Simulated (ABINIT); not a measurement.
Computed results, one entry a study.

Si3Bi (Fm-3m): zone-centre phonons. Symmetry: Fm-3m, No. 225, cubic system. Conventional cell: a = 6.836 Å, b = 6.836 Å, c = 6.836 Å, α = 90.00°, β = 90.00°, γ = 90.00°. Nearest to Bi lie 14 Si at 2.96 to 3.42 Å. Si has 8 Si at 2.96 Å and 6 Bi at 3.42 Å nearest. Si has 4 Si at 2.96 Å and 4 Bi at 2.96 Å nearest. Farther neighbours are not listed. The calculation used DFT PBE, scalar-relativistic, plane waves, SPMS norm-conserving pseudopotentials in ABINIT 10.8.3, with cutoff 30 Ha, 8×8×8 k-mesh, nonlocal form spherical harmonics, methfessel-paxton occupations, smearing width 0.01 Ha, q point (0, 0, 0), tolvrs 1.00e-10 in one of its runs. The space group after relaxation is Fm-3m. The volume per atom is 20.0 Å³ and the highest optical zone-centre mode (no LO-TO term) is 151.6 cm⁻¹. The lowest optical zone-centre mode is -54.4 cm⁻¹. For “imaginary optical modes at the zone centre (no q mesh in this session)” the answer is yes. At the PBE level the optical modes of Si3Bi (Fm-3m) at the zone centre run from 54i to 152 cm⁻¹, so the structure is a saddle point, with 3 modes beyond 10i cm⁻¹ there. These are harmonic frequencies at zero temperature: anharmonic shifts and linewidths and thermal expansion are left out. The structure was built from a prototype and need not be the compound's stable phase. Spin-orbit coupling is left out, which can matter for the heavy elements here. In a metal the frequencies hang on the k mesh and the smearing, most of all near Kohn anomalies. The runs are without spin polarisation, although the cell has an odd electron count or an open d or f shell, so a magnetic state was not tested.

```xyz
4
Lattice="-3.4180 0.0000 3.4180 0.0000 3.4180 3.4180 -3.4180 3.4180 0.0000" Properties=species:S:1:pos:R:3 pbc="T T T"
Bi    0.0000    0.0000    0.0000
Si   -3.4180    3.4180    3.4180
Si   -5.1270    5.1270    5.1270
Si   -1.7090    1.7090    1.7090
```

Wall times in the study that this comes from, which may hold more runs than are used here (ABINIT, PBE, Si3Bi, 4 atoms), on shared hosts:

| run | k-mesh | cutoff | hardware | wall time |
| --- | --- | --- | --- | --- |
| single point | 6×6×6 | 30 Ha | 4 MPI ranks of Arm Neoverse V2 | 9.5 s |
| relax cell and atoms | 4×4×4 | 31 Ha | 4 MPI ranks of Arm Neoverse V2 | 32 s |
| relax cell and atoms | 8×8×8 | 38 Ha | 4 MPI ranks of Arm Neoverse V2 | 2.8 min |
| single point | 8×8×8 | 30 Ha | 4 MPI ranks of Arm Neoverse V2 | 23 s |
| zone-centre linear response | 8×8×8 | 30 Ha | 4 MPI ranks of Arm Neoverse V2 | 3.5 min |
| zone-centre analysis | 8×8×8 | 30 Ha | 1 thread of Arm Neoverse V2 | 0.52 s |

Each time is that of one step. Some steps read the files of earlier runs, which need not all be listed here.

[Host names and launcher messages were left out of these logs when they were recorded.]

[Logs are printed without paths, hosts, clocks, repeated set-up lines and the standing remarks that a program may print on its own settings, such as how far it seeks lower states.]

[Hosts, paths, dates, database ids (printed as entryN), source tags and the programs' standing remarks are cut or masked in the printed files.]
